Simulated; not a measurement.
**Electron–phonon scattering in Au-Al-Au stack of (111) layers**

Question: is the lattice of Au-Al-Au stack of (111) layers stable, and if so, what are its coupling constant and resistivity?

Program: an electronic-structure code. Level of theory: DFT LDA, scalar-relativistic, plane waves, PAW. Results are calculated unless marked as measured.

## (1) Set-up

The cell holds 3 atoms: 2 Au and 1 Al. Cell: a = 2.864 Å, b = 2.864 Å, c = 15.677 Å, α = 90.0°, β = 90.0°, γ = 120.0°. Vacuum lies along c.

## (2) Rough relaxation

Large forces or a large pressure at the start call for a first relaxation with loose thresholds.

The input, input.yaml:

```yaml
crystal:
  lattice:
    - [2.86378, 0.0, 0.0]
    - [-1.43189, 2.48011, 0.0]
    - [0.0, 0.0, 15.67654]
  atoms:
    - { symbol: Au, position: [0.0, 0.0, 0.35084279] }
    - { symbol: Al, position: [0.33333333, 0.66666667, 0.5] }
    - { symbol: Au, position: [0.66666667, 0.33333333, 0.64915721] }
  periodic: [true, true, false]
kpoints:
  mp_grid: { grid: [9, 9, 1] }
hamiltonian:
  xc: lda
scf:
  occupations: { method: gaussian, width: 0.1 }
output:
  forces: true
  stress: true
  eigenvalues: true
relax:
  adjacent_minimum: "off"
  f_tol: 0.05
  max_steps: 80
  cell: { stress_2d_tol: 0.02 }
```

On the command line:

```bash
$ dft run input.yaml --threads 4 --pin off --max-ram 16384MiB --backend cpu --events-out ev --progress --plain --runs-dir out
```

Numbers of over 12 decimals in the logs are rounded to 6 here.

The log of the run:

```text
Warning: crystal.periodic: the lattice vector that does not repeat stood 0.000° off the slab's normal, 15.677 Å along it as the deck builds it. The run solves the slab on a vector along the normal, 33.153 Å long, with every atom where it was (on the deck's vector they left 11.00 Å outside them, and the widest stretch free of ions among them is 2.34 Å). A fractional position that the run reports is one of the run's ce [...]
The last accepted step is kept in <dir> (removed where the run ends without a failure and the disk answers)
crystal.periodic: the lattice vector that does not repeat stood 0.000° off the slab's normal, 15.677 Å along it as the deck builds it. The run solves the slab on a vector along the normal, 33.153 Å long, with every atom where it was (on the deck's vector they left 11.00 Å outside them, and the widest stretch free of ions among them is 2.34 Å). A fractional position that the run reports is one of the run's cell, which [...]
Engine: dft, aarch64-unknown-linux-gnu
Pseudopotentials: kind: paw
Pseudopotential: Au, paw, valence charge 19, recommended cutoff 420 eV (normal), Au.paw
Pseudopotential: Al, paw, valence charge 3, recommended cutoff 420 eV (normal), Al.paw
Functional definition: SPW92
  exchange = slater_x
  correlation = pw_c
Crystal: 3 atoms, lattice volume = 235.469 Å³
Basis set: ecut = 420 eV, 4623 PW (Γ)
Bands: 25, of which v1, the nominal top of the filled ones, is band 21 counted from 1 (20 counted from 0)
Symmetry: 12 space group operations
Space group: P-3m1 (ITA 164), of the structure as read, at distance tolerance 6.2e-5 Å
k-points: 12 of 81
Non-local potential: Au, projectors of the file, l = 0: 3, l = 1: 2, l = 2: 2, l = 3: 1
Non-local potential: Al, projectors of the file, l = 0: 2, l = 1: 2, l = 2: 1
PAW form: soft (Blöchl's): semilocal exchange-correlation on the pseudo side does not see the compensation charge
PAW frozen core: Au, regenerated for the run's functional, and the local potential with it (the file was generated under x = pbe(κ = 0.804, μ = 0.219515), c = pbe(β = 0.066725))
PAW frozen core: Al, regenerated for the run's functional, and the local potential with it (the file was generated under x = pbe(κ = 0.804, μ = 0.219515), c = pbe(β = 0.066725))
PAW one-centre angular grid: Au, 590 points (default); XC on 64 Gauss nodes
PAW one-centre angular grid: Al, 110 points (default); XC on 64 Gauss nodes
Initial density: superposition of atomic densities (neutral atoms: chi_scale 0, normalization atom), corrected by the library's trained network
Initial wavefunctions: pseudopotential atomic-orbital guess
Functional: x = slater, c = lda
SCF iter   1: F=—  HF=-26242.355799 eV  |F-HF|=—  |Δ(HF+E_count)|=         —  Δρ=2.83e-3  dr2=4.59e-2  ethr=1.77e-3  ⟨swp⟩=15.0  Hψ=2619  notcnv=0
preconditioner: auto → LDOS  [insulator: Δε(μ)=0.234 eV  Ē_g=7.839 eV  σ=0.100 eV  W_gap=0.78  n_scr=20 (ndim 8)  ℏωp=12.1 eV  f_vac=0.734  D(μ)=1.25/eV (n_scr^D=10)  ε∞_Penn≈3.4  β→1.0]
SCF iter   2: F=—  HF=-26242.360477 eV  |F-HF|=—  |Δ(HF+E_count)|=   4.68e-3  Δρ=2.78e-3  dr2=6.13e-2  ethr=1.12e-4  ⟨swp⟩=3.1  Hψ=786  notcnv=0  defer=2
SCF iter   3: F=—  HF=-26242.351698 eV  |F-HF|=—  |Δ(HF+E_count)|=   8.78e-3  Δρ=9.85e-4  dr2=1.22e-2  ethr=1.12e-4  ⟨swp⟩=2.4  Hψ=516  notcnv=0  defer=2
SCF iter   4: F=—  HF=-26242.350329 eV  |F-HF|=—  |Δ(HF+E_count)|=   1.37e-3  Δρ=3.93e-4  dr2=9.54e-4  ethr=2.98e-5  ⟨swp⟩=3.2  Hψ=619  notcnv=0  defer=2
SCF iter   5: F=—  HF=-26242.350133 eV  |F-HF|=—  |Δ(HF+E_count)|=   1.96e-4  Δρ=1.08e-4  dr2=1.16e-4  ethr=2.33e-6  ⟨swp⟩=3.3  Hψ=617  notcnv=0  defer=2
SCF iter   6: F=—  HF=-26242.350130 eV  |F-HF|=—  |Δ(HF+E_count)|=   2.29e-6  Δρ=2.01e-5  dr2=8.08e-7  ethr=2.83e-7  ⟨swp⟩=3.7  Hψ=660  notcnv=0  defer=2
SCF iter   7: F=—  HF=-26242.350109 eV  |F-HF|=—  |Δ(HF+E_count)|=   2.17e-5  Δρ=7.79e-6  dr2=8.74e-8  ethr=2.44e-10  ⟨swp⟩=17.2  Hψ=2380  notcnv=0
SCF iter   8: F=-26242.350109 eV  HF=-26242.350109 eV  |F-HF|=4.79e-9  |Δ(HF+E_count)|=   5.81e-8  Δρ=2.05e-6  dr2=6.79e-9  ethr=2.13e-10  ⟨swp⟩=5.2  Hψ=1556  notcnv=0
SCF 1 converged in 8 iterations: F = -26242.350109 eV  dr2 = 6.79e-9
  greatest PAW one-centre occupation: 1.003 electrons in one spin orbital (limit 2), on the Au atom at site 2 (counted from 0), in its partial waves of l = 0
relax step   1: F+E_penalty+E_count = -26242.35010871 eV  Δ(F+E_penalty+E_count) = +0.000e0 eV  max|allowed force component| = 6.025e-1 eV/Å  Δτ_max = 0.0000 Å  P = -8.585 N/m  Ω = 235.469 Å³  fix = [c, alpha, beta]  reactions: c -0.000 N/m  (8 SCF iters, dr2 threshold 1.00e-7 eV, accepted)
Crystal: 3 atoms, lattice volume = 220.302 Å³
Basis set: ecut = 420 eV, 4323 PW (Γ)
Initial density: handed on by an earlier stage of this run
Initial wavefunctions: those handed on with the density
iter 1 solved again at ethr=1.17e-3 eV; its pass at ethr=3.10e-3 eV (dr2=4.78e-1 eV) is discarded
SCF iter   1: F=—  HF=-26242.643144 eV  |F-HF|=—  |Δ(HF+E_count)|=         —  Δρ=1.26e-2  dr2=4.83e-1  ethr=1.17e-3  ⟨swp⟩=1.5  Hψ=2576  notcnv=0
preconditioner: auto → LDOS  [insulator: Δε(μ)=0.244 eV  Ē_g=8.488 eV  σ=0.100 eV  W_gap=0.79  n_scr=20 (ndim 8)  ℏωp=12.5 eV  f_vac=0.744  D(μ)=1.23/eV (n_scr^D=10)  ε∞_Penn≈3.2  β→1.0]
SCF iter   2: F=—  HF=-26242.600063 eV  |F-HF|=—  |Δ(HF+E_count)|=   4.31e-2  Δρ=8.27e-3  dr2=5.52e-1  ethr=1.17e-3  ⟨swp⟩=4.1  Hψ=756  notcnv=0
SCF iter   3: F=—  HF=-26242.527063 eV  |F-HF|=—  |Δ(HF+E_count)|=   7.30e-2  Δρ=2.40e-3  dr2=6.07e-2  ethr=1.17e-3  ⟨swp⟩=2.8  Hψ=660  notcnv=0  defer=3
SCF iter   4: F=—  HF=-26242.519261 eV  |F-HF|=—  |Δ(HF+E_count)|=   7.80e-3  Δρ=9.03e-4  dr2=1.22e-2  ethr=1.48e-4  ⟨swp⟩=3.3  Hψ=580  notcnv=0  defer=3
SCF iter   5: F=—  HF=-26242.517641 eV  |F-HF|=—  |Δ(HF+E_count)|=   1.62e-3  Δρ=5.76e-4  dr2=9.56e-4  ethr=2.97e-5  ⟨swp⟩=2.9  Hψ=581  notcnv=0  defer=3
SCF iter   6: F=—  HF=-26242.517360 eV  |F-HF|=—  |Δ(HF+E_count)|=   2.81e-4  Δρ=1.20e-4  dr2=3.36e-5  ethr=2.33e-6  ⟨swp⟩=3.7  Hψ=697  notcnv=0  defer=3
SCF iter   7: F=—  HF=-26242.517343 eV  |F-HF|=—  |Δ(HF+E_count)|=   1.72e-5  Δρ=2.89e-5  dr2=6.71e-6  ethr=8.19e-8  ⟨swp⟩=3.3  Hψ=712  notcnv=0  defer=3
iter 8 did not close the SCF: its close was put off until two iterations running show no level that it waits for move by more than its bar (scf_convergence_deferred on its scf_iter line)
SCF iter   8: F=-26242.517344 eV  HF=-26242.517344 eV  |F-HF|=3.64e-8  |Δ(HF+E_count)|=   1.29e-6  Δρ=5.57e-6  dr2=1.18e-7  ethr=7.32e-10  ⟨swp⟩=16.1  Hψ=2590  notcnv=0
[...]
SCF iter   2: F=—  HF=-26242.553636 eV  |F-HF|=—  |Δ(HF+E_count)|=   5.29e-3  Δρ=2.32e-3  dr2=3.82e-2  ethr=1.17e-4  ⟨swp⟩=2.9  Hψ=625  notcnv=0
SCF iter   3: F=—  HF=-26242.548844 eV  |F-HF|=—  |Δ(HF+E_count)|=   4.79e-3  Δρ=1.35e-3  dr2=1.10e-2  ethr=9.33e-5  ⟨swp⟩=3.1  Hψ=655  notcnv=0
SCF iter   4: F=—  HF=-26242.546610 eV  |F-HF|=—  |Δ(HF+E_count)|=   2.23e-3  Δρ=6.96e-4  dr2=1.55e-3  ethr=2.68e-5  ⟨swp⟩=2.9  Hψ=591  notcnv=0
SCF iter   5: F=—  HF=-26242.546186 eV  |F-HF|=—  |Δ(HF+E_count)|=   4.24e-4  Δρ=1.58e-4  dr2=1.02e-4  ethr=3.79e-6  ⟨swp⟩=3.6  Hψ=620  notcnv=0
SCF iter   6: F=—  HF=-26242.546166 eV  |F-HF|=—  |Δ(HF+E_count)|=   2.04e-5  Δρ=2.63e-5  dr2=1.38e-6  ethr=2.50e-7  ⟨swp⟩=3.2  Hψ=671  notcnv=0
SCF iter   7: F=-26242.546167 eV  HF=-26242.546167 eV  |F-HF|=2.05e-7  |Δ(HF+E_count)|=   1.12e-6  Δρ=8.98e-6  dr2=8.48e-8  ethr=7.32e-10  ⟨swp⟩=15.2  Hψ=2273  notcnv=0
SCF 3 converged in 7 iterations: F = -26242.546167 eV  dr2 = 8.48e-8
relax step   3: F+E_penalty+E_count = -26242.54616716 eV  Δ(F+E_penalty+E_count) = -2.882e-2 eV  max|allowed force component| = 1.029e-1 eV/Å  Δτ_max = 0.0538 Å  P = -0.605 N/m  Ω = 225.909 Å³  energy of the carried Pulay correction = +6.412e-4 eV  fix = [c, alpha, beta]  reactions: c -0.000 N/m  (7 SCF iters, dr2 threshold 3.00e-7 eV, accepted)
[...]
relax step   4: F+E_penalty+E_count = -26242.54914724 eV  Δ(F+E_penalty+E_count) = -2.980e-3 eV  max|allowed force component| = 2.325e-2 eV/Å  Δτ_max = 0.0223 Å  P = +0.225 N/m  Ω = 225.590 Å³  energy of the carried Pulay correction = +6.631e-4 eV  fix = [c, alpha, beta]  reactions: c +0.000 N/m  (6 SCF iters, dr2 threshold 3.00e-7 eV, accepted)
[...]
relax step   5: F+E_penalty+E_count = -26242.54955758 eV  Δ(F+E_penalty+E_count) = -4.103e-4 eV  max|allowed force component| = 1.028e-3 eV/Å  Δτ_max = 0.0101 Å  P = +0.225 N/m  Ω = 226.046 Å³  energy of the carried Pulay correction = +6.319e-4 eV  fix = [c, alpha, beta]  reactions: c +0.000 N/m  (6 SCF iters, dr2 threshold 5.86e-8 eV, accepted)
[...]
relax step   6: F+E_penalty+E_count = -26242.54964731 eV  Δ(F+E_penalty+E_count) = -8.973e-5 eV  max|allowed force component| = 3.804e-5 eV/Å  Δτ_max = 0.0046 Å  P = +0.014 N/m  Ω = 226.595 Å³  energy of the carried Pulay correction = +5.944e-4 eV  fix = [c, alpha, beta]  reactions: c +0.000 N/m  (6 SCF iters, dr2 threshold 5.85e-8 eV, accepted)
Initial wavefunctions: pseudopotential atomic-orbital guess (no wavefunctions were taken with the density)
iter 1 solved again at ethr=5.74e-7 eV; its pass at ethr=3.10e-3 eV (dr2=2.35e-4 eV) is discarded
SCF iter   1: F=—  HF=-26242.549128 eV  |F-HF|=—  |Δ(HF+E_count)|=         —  Δρ=3.35e-5  dr2=3.83e-7  ethr=5.74e-7  ⟨swp⟩=5.5  Hψ=3977  notcnv=0
eigensolver tolerance schedule: the retry pair's looser diagonalisation over-reported the residual by 612.44 of it (diagonalisation noise at 0.13 of the residual, at the tolerance the schedule requests for it); recorded, not acted on — ethr = c·dr2/N_el stays at c = 1.0e-1
preconditioner: auto → LDOS  [insulator: Δε(μ)=0.208 eV  Ē_g=8.506 eV  σ=0.100 eV  W_gap=0.77  n_scr=20 (ndim 8)  ℏωp=12.3 eV  f_vac=0.743  D(μ)=1.31/eV (n_scr^D=10)  ε∞_Penn≈3.1  β→1.0]
SCF iter   2: F=—  HF=-26242.549118 eV  |F-HF|=—  |Δ(HF+E_count)|=   1.04e-5  Δρ=7.63e-6  dr2=1.34e-7  ethr=9.35e-10  ⟨swp⟩=5.2  Hψ=1063  notcnv=0
SCF iter   3: F=—  HF=-26242.549118 eV  |F-HF|=—  |Δ(HF+E_count)|=   3.54e-8  Δρ=3.27e-6  dr2=2.59e-8  ethr=3.28e-10  ⟨swp⟩=3.0  Hψ=672  notcnv=0
SCF iter   4: F=—  HF=-26242.549118 eV  |F-HF|=—  |Δ(HF+E_count)|=   5.32e-9  Δρ=1.02e-6  dr2=1.90e-9  ethr=6.32e-11  ⟨swp⟩=2.8  Hψ=603  notcnv=0
SCF iter   5: F=—  HF=-26242.549118 eV  |F-HF|=—  |Δ(HF+E_count)|=  7.71e-10  Δρ=2.29e-7  dr2=4.33e-10  ethr=4.64e-12  ⟨swp⟩=4.0  Hψ=784  notcnv=0
SCF iter   6: F=—  HF=-26242.549118 eV  |F-HF|=—  |Δ(HF+E_count)|=  9.09e-11  Δρ=8.78e-8  dr2=1.73e-11  ethr=1.05e-12  ⟨swp⟩=3.2  Hψ=558  notcnv=0
SCF iter   7: F=—  HF=-26242.549118 eV  |F-HF|=—  |Δ(HF+E_count)|=  2.26e-10  Δρ=3.45e-8  dr2=4.61e-12  ethr=1.00e-12  ⟨swp⟩=1.2  Hψ=333  notcnv=0
SCF iter   8: F=—  HF=-26242.549118 eV  |F-HF|=—  |Δ(HF+E_count)|=  7.64e-11  Δρ=3.94e-8  dr2=3.42e-12  ethr=1.00e-12  ⟨swp⟩=14.2  Hψ=2304  notcnv=0
SCF iter   9: F=-26242.549118 eV  HF=-26242.549118 eV  |F-HF|=1.67e-10  |Δ(HF+E_count)|=  4.00e-11  Δρ=1.15e-8  dr2=2.32e-13  ethr=1.00e-12  ⟨swp⟩=7.1  Hψ=1678  notcnv=0
SCF 7 converged in 9 iterations: F = -26242.549118 eV  dr2 = 2.32e-13
relax step   7: F+E_penalty+E_count = -26242.54911772 eV  Δ(F+E_penalty+E_count) = +5.296e-4 eV  max|allowed force component| = 2.093e-5 eV/Å  Δτ_max = 0.0000 Å  P = +0.010 N/m  Ω = 226.595 Å³  fix = [c, alpha, beta]  reactions: c +0.000 N/m  stress off target by 9.55e-3 N/m on what of the cell is left free  SCF on the basis re-selected at this cell (its energy is not comparable with the rows above)  (9 SCF iters)
basis re-selected at this cell: Δ(F+E_penalty+E_count) = +5.296e-4 eV, ΔP = -0.004 N/m vs the last step (what re-selecting the basis moved, of the pressure what is left beyond the Pulay correction that the steps carried, after the strain that the cell walked since its last selection, with what the two solves' SCF thresholds leave and, on support functions, any second-order correction that the steps lacked; it is no m [...]
SCF converged after 9 iterations
Free energy (F): -26242.549118 eV
Harris-Foulkes:  -26242.549118 eV  (|F-HF|=1.67e-10)
Internal energy: -26242.542574 eV  (E = F + TS)
E sigma→0 (E₀):  -26242.545846 eV
Entropy (-TS):   -0.006544 eV (-2.181 meV/atom)
Fermi energy:    -5.380294 eV
--- Per-component energies (eV) ---
  E_band       = -1452.117055
  E_kinetic    = 1235.120130
  E_local      = -135015.797806  (includes V_loc(G=0)·N_el)
  E_nonlocal   = 171.250189
  E_hartree    = 66737.674789
  E_xc         = -493.669407
  E_vxc        = -580.520167  (∫ρ·V_xc dr)
  E_paw        = -19289.410359  (= ΣΔE_a)
  E_vpaw       = -737.521651  (= ΣTr[D̂ρ^β])
  E_aug_tail   = 0.002605  (compensation charges beyond the density's cutoff)
  E_ewald      = 60411.186133
  E_core_change = 1.101152  (= ΣΔE_core)
  E_smearing   = -0.006544  (= −TS)
  E_closure    = 0.000000  (closes the sum)
  Σ components = -26242.549118   (vs F -26242.549118, Δ=0.00e0)
--- Forces (eV/Å), atoms counted from 1 ---
  atom   1  Au     0.00000000    -0.00000000    -0.00002093
  atom   2  Al     0.00000000    -0.00000000     0.00000000
  atom   3  Au    -0.00000000     0.00000000     0.00002093
  max |Σ_I F_I| component: 3.39e-21 eV/Å
--- 2D stress c σ (N/m, compression-positive) ---
        0.009548      -0.000000      -0.000000
       -0.000000       0.009548      -0.000000
       -0.000000      -0.000000       0.000000
  P = ½ c Tr σ = 0.0095 N/m
--- Band table (eV; the first three rows and the last of 12) ---
  k-point 0: bands = [... 17 lower, -8.6677, -8.6401, -8.6401, -8.1579, -6.3035, -1.6814 (-1.6814°), -0.2742, 0.1048]
  k-point 1: bands = [... 17 lower, -9.1935, -8.7390, -8.7064, -7.6648, -5.5330, -1.3325 (-1.3326°), 0.0366, 0.4483]
  k-point 2: bands = [... 17 lower, -9.3175, -8.9046, -8.8643, -6.9418, -4.0716, -0.4039 (-0.4039°), 0.0348, 0.9605]
  k-point 11: bands = [... 17 lower, -9.8911, -5.9051, -5.9051, -4.3197, -2.1476, -2.1476, -1.3905, 0.5085]
  ° read free of the cell's end (the report's vacuum.weakly_bound_levels)
--- Relaxed structure (6 steps of the walk, 6 accepted, 1 SCFs on fresh bases) ---
  F+E_penalty+E_count = -26242.54911772 eV   max|allowed force component| = 2.093e-5 eV/Å   (the final SCF, on the basis selected at the relaxed cell)
  cell:  # Å, volume = 226.5945 Å³
    - [2.809296, 0.0, 0]
    - [-1.404648, 2.432922, 0]
    - [0, 0, 33.153076]
  atoms:
    - { symbol: Au, position: [4.604735063854925e-18, 0, 0.171271] }
    - { symbol: Al, position: [0.333333, 0.666667, 0.236427] }
    - { symbol: Au, position: [0.666667, 0.333333, 0.301582] }
```

Wall time 10 s (4 threads of Arm Neoverse V1, shared host); peak memory 0.5 GiB; 37 s of CPU time.

Relaxation path:

| step | energy less that of the first step (eV) | largest force component (eV/Å) | volume (Å³) |
| --- | --- | --- | --- |
| 1 | 0.0000 | 0.6025 | 235.47 |
| 2 | -0.1672 | 0.2469 | 220.30 |
| 3 | -0.1961 | 0.1029 | 225.91 |
| 4 | -0.1990 | 0.0232 | 225.59 |
| 5 | -0.1994 | 0.0010 | 226.05 |
| 6 | -0.1995 | 0.0000 | 226.59 |
| 7* | -0.1990 | 0.0000 | 226.59 |

Relaxation steps marked * repeat the geometry before them on a plane-wave basis chosen anew for their cell, so energy and pressure can jump there.

The run keeps the 12 symmetry operations that it works with, so distortions that break them were not tested.

| cell as run | before | after | change |
| --- | --- | --- | --- |
| a (Å) | 2.864 | 2.809 | -1.9 % |
| b (Å) | 2.864 | 2.809 | -1.9 % |

The atoms that moved most (Å, along periodic axes as changes of fractional coordinates times the final cell, across vacuum about the mean position):

```csv
atom,dx,dy,dz,length
Au3,0.000,0.000,-0.178,0.178
Au1,0.000,0.000,0.178,0.178
```

The relaxed structure:

```cif
data_structure
_symmetry_space_group_name_H-M 'P 1'
_symmetry_Int_Tables_number 1
_cell_length_a 2.8093
_cell_length_b 2.8093
_cell_length_c 33.1531
_cell_angle_alpha 90.000
_cell_angle_beta 90.000
_cell_angle_gamma 120.000
_cell_volume 226.59
loop_
_atom_site_label
_atom_site_type_symbol
_atom_site_fract_x
_atom_site_fract_y
_atom_site_fract_z
_atom_site_occupancy
Au1 Au 0.00000 0.00000 0.17127 1
Al2 Al 0.33333 0.66667 0.23643 1
Au3 Au 0.66667 0.33333 0.30158 1
```

This step gave:

```yaml
metallic_on_mesh: yes
gap_on_the_k_mesh: 0 eV
```

The relaxation ends with a largest force component of 2.1e-5 eV/Å.

## (3) Relaxing cell and atoms

The structure is brought to rest under this functional.

input.yaml, the sections that differ from step 2:

```yaml
crystal:
  lattice:
    - [2.8092957794, 0.0, 0.0]
    - [-1.4046478897, 2.4329215117, 0.0]
    - [0.0, 0.0, 33.1530758754]
  atoms:
    - { symbol: Au, position: [0.0, 0.0, 0.1712712085] }
    - { symbol: Al, position: [0.3333333333, 0.6666666667, 0.2364266299] }
    - { symbol: Au, position: [0.6666666667, 0.3333333333, 0.3015820513] }
  periodic: [true, true, false]
kpoints:
  mp_grid: { grid: [12, 12, 1] }
relax:
  adjacent_minimum: "off"
  f_tol: 0.005
  max_steps: 80
  cell: { stress_2d_tol: 0.02 }
# hamiltonian, scf, output: as in step 2
```

The log of the run:

```text
[the first part of the log is left out]
  E_vpaw       = -738.219117  (= ΣTr[D̂ρ^β])
  E_aug_tail   = 0.002560  (compensation charges beyond the density's cutoff)
  E_ewald      = 56622.265829
  E_core_change = 1.101152  (= ΣΔE_core)
  E_smearing   = -0.006724  (= −TS)
  E_closure    = 0.000000  (closes the sum)
  Σ components = -26242.484986   (vs F -26242.484986, Δ=0.00e0)
--- Forces (eV/Å), atoms counted from 1 ---
  atom   1  Au     0.00000000     0.00000000    -0.00009496
  atom   2  Al     0.00000000    -0.00000000     0.00000000
[...]
P = ½ c Tr σ = 0.0062 N/m
--- Band table (eV; the first three rows and the last of 19) ---
[...]
° read free of the cell's end (the report's vacuum.weakly_bound_levels)
--- Relaxed structure (10 steps of the walk, 8 accepted, 2 SCFs on fresh bases) ---
[...]
cell:  # Å, volume = 250.4962 Å³
    - [2.953747, 0.0, 0]
    - [-1.476874, 2.558020, 0]
    - [0, 0, 33.1530758754]
  atoms:
    - { symbol: Au, position: [1.0718043677475625e-17, 0, 0.178356] }
    - { symbol: Al, position: [0.333333, 0.666667, 0.2364266299] }
    - { symbol: Au, position: [0.666667, 0.333333, 0.294498] }
```

Wall time 26 s (4 threads); peak memory 0.56 GiB.

Step by step:

| step | energy less that of the first step (eV) | largest force component (eV/Å) | volume (Å³) |
| --- | --- | --- | --- |
| 1 | 0.0000 | 0.1184 | 226.59 |
| 2 | -0.0190 | 0.1496 | 231.45 |
| 3 | 0.0219 | 0.5679 | 236.54 |
| 4 | -0.0355 | 0.0464 | 238.00 |
| 5 | -0.0428 | 0.0238 | 242.87 |
| 6 | -0.0132 | 0.4112 | 258.21 |
| 7 | -0.0463 | 0.0060 | 246.40 |
| 8 | -0.0476 | 0.0097 | 250.27 |
| 9 | -0.0476 | 0.0009 | 250.19 |
| 10 | -0.0500 | 0.0004 | 250.19 |
| 11 | -0.0499 | 0.0001 | 250.50 |
| 12 | -0.0500 | 0.0001 | 250.50 |

The log counts 2 steps on a newly chosen plane-wave basis, not all of them marked here; energy and pressure can jump at such steps. Relaxation steps 3, 6 were tried and not accepted.

```csv
cell as run,before,after,change
a (Å),2.809,2.954,+5.1 %
b (Å),2.809,2.954,+5.1 %
```

The atoms that moved most (Å, along periodic axes as changes of fractional coordinates times the final cell, across vacuum about the mean position):

```
atom     dx     dy      dz  length
 Au1  0.000  0.000   0.235   0.235
 Au3  0.000  0.000  -0.235   0.235
```

Final coordinates:

```xyz
3
Lattice="2.9537 0.0000 0.0000 -1.4769 2.5580 0.0000 0.0000 0.0000 33.1531" Properties=species:S:1:pos:R:3
Au    0.0000    0.0000    5.9130
Al    0.0000    1.7053    7.8383
Au    1.4769    0.8527    9.7635
```

The relaxation ends with a largest force component of 9.5e-5 eV/Å.

[end of part 1 of 4]

[Logs are printed without paths, hosts, clocks, repeated set-up lines and the standing remarks that a program may print on its own settings, such as how far it seeks lower states.]

[Hosts, paths, dates, database ids (printed as entryN), source tags and the programs' standing remarks are cut or masked in the printed files.]
